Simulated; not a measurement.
**Work function of Ag(111): what the settings cost and change**

The cell holds 7 atoms: 7 Ag. Cell: a = 2.892 Å, b = 2.892 Å, c = 32.168 Å, α = 90.0°, β = 90.0°, γ = 60.0°. Vacuum lies along c.

| Quantity | Value |
| --- | --- |
| method | plane-wave DFT, PBE, built-in PAW (and 8 further levels or steps) |
| program | unnamed code |
| settings of one run | metal Ag, face 111, setting PBE, built-in PAW (420 eV) |
| cost | 11 runs, 18 min in all on 4 threads of Arm Neoverse N1, shared host (the runs of this entry) |
| notes | The program’s warnings: xc potential rough in thin density. The ladder’s slabs use the tabulated experimental lattice constant (two decimals; a low-temperature value for the alkali metals). |
| work function, PBE, built-in PAW (420 eV) | 4.450 eV |
| work function, LDA, built-in PAW (420 eV) | 4.875 eV |
| work function, RPBE, built-in PAW (420 eV) | 4.251 eV |
| work function, r2SCAN, built-in PAW (500 eV) | 4.410 eV |
| work function, LDA, norm-conserving (1170 eV) | 4.878 eV |
| work function, PBE, all layers relaxed | 4.487 eV |
| work function, PBE with spin-orbit coupling (420 eV) | 4.455 eV |

PBE on the default files gives 4.45 eV, and the settings tried spread the value from 4.25 to 4.88 eV. At one geometry LDA lies 0.42 eV above PBE.

[Hosts, paths, dates, database ids (printed as entryN), source tags and the programs' standing remarks are cut or masked in the printed files.]

[Maps of the electrostatic potential energy from the program leave out the sawtooth potential of an applied field or a dipole correction, so their vacuum need not be flat; planar profiles and work functions include it.]
